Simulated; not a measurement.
Computed results, one entry a study.

```cif
data_cupd
_symmetry_space_group_name_H-M 'R-3m:H'
_symmetry_Int_Tables_number 166
_cell_length_a 2.6779
_cell_length_b 2.6779
_cell_length_c 12.6582
_cell_angle_alpha 90.000
_cell_angle_beta 90.000
_cell_angle_gamma 120.000
_cell_volume 78.61
loop_
_atom_site_label
_atom_site_type_symbol
_atom_site_symmetry_multiplicity
_atom_site_Wyckoff_symbol
_atom_site_fract_x
_atom_site_fract_y
_atom_site_fract_z
_atom_site_occupancy
Cu1 Cu 3 a 0.00000 0.00000 0.00000 1
Pd1 Pd 3 b 0.66667 0.33333 0.83333 1
_calc_subject 'Electron–phonon scattering in CuPd in the L11 ordering'
_calc_method 'DFT PBEsol, scalar-relativistic, plane waves, PAW'
_calc_program 'unnamed code'
_calc_settings_of_one_run 'cutoff 420 eV, 9×9×9 k-mesh, Methfessel-Paxton occupations, smearing width 0.2 eV, 18×18×18 scattering mesh, 3×3×3 q-mesh'
_calc_cost '7 runs, 34 min in all on 4 threads of Arm Neoverse V2, shared host (the runs of this entry)'
_calc_notes 'The structure was built from a prototype and need not be the compound’s stable phase. The program’s warnings: eigensolver not converged. The resistivity is not converged: the component that moves most changes by 15 % between the two finest meshes at 300 K. The structure is a hand-built model. In the run quoted no mode is imaginary at the wavevectors of the 3×3×3 mesh; wavevectors off that mesh are interpolated. Only scattering by harmonic phonons counts; impurities, grain boundaries and thermal expansion are left out. The structure was built by hand as an ordered model, and its stability against other phases was not tested.'
_calc_run 'PBEsol, q 3×3×3, k 9×9×9, scattering 18×18×18'
_calc_coupling_constant_lambda '0.111'
_calc_log_mean_phonon_energy_omega_log '18.1 meV'
_calc_states_at_the_fermi_level '0.471 states/eV/spin/cell'
_calc_resistivity_at_300_k '2.67 μΩ cm'
_calc_drude_plasma_energy '6.60 eV'
_calc_resistivity_times_mean_free_path '8.79 × 10⁻¹⁶ Ω m²'
_calc_change_between_its_two_finest_scattering_meshes 'λ 3 %, resistivity at 300 K 15 %'
_calc_time_of_that_run '14 min'
```

[Logs are printed without paths, hosts, clocks, repeated set-up lines and the standing remarks that a program may print on its own settings, such as how far it seeks lower states.]

[Hosts, paths, dates, database ids (printed as entryN), source tags and the programs' standing remarks are cut or masked in the printed files.]
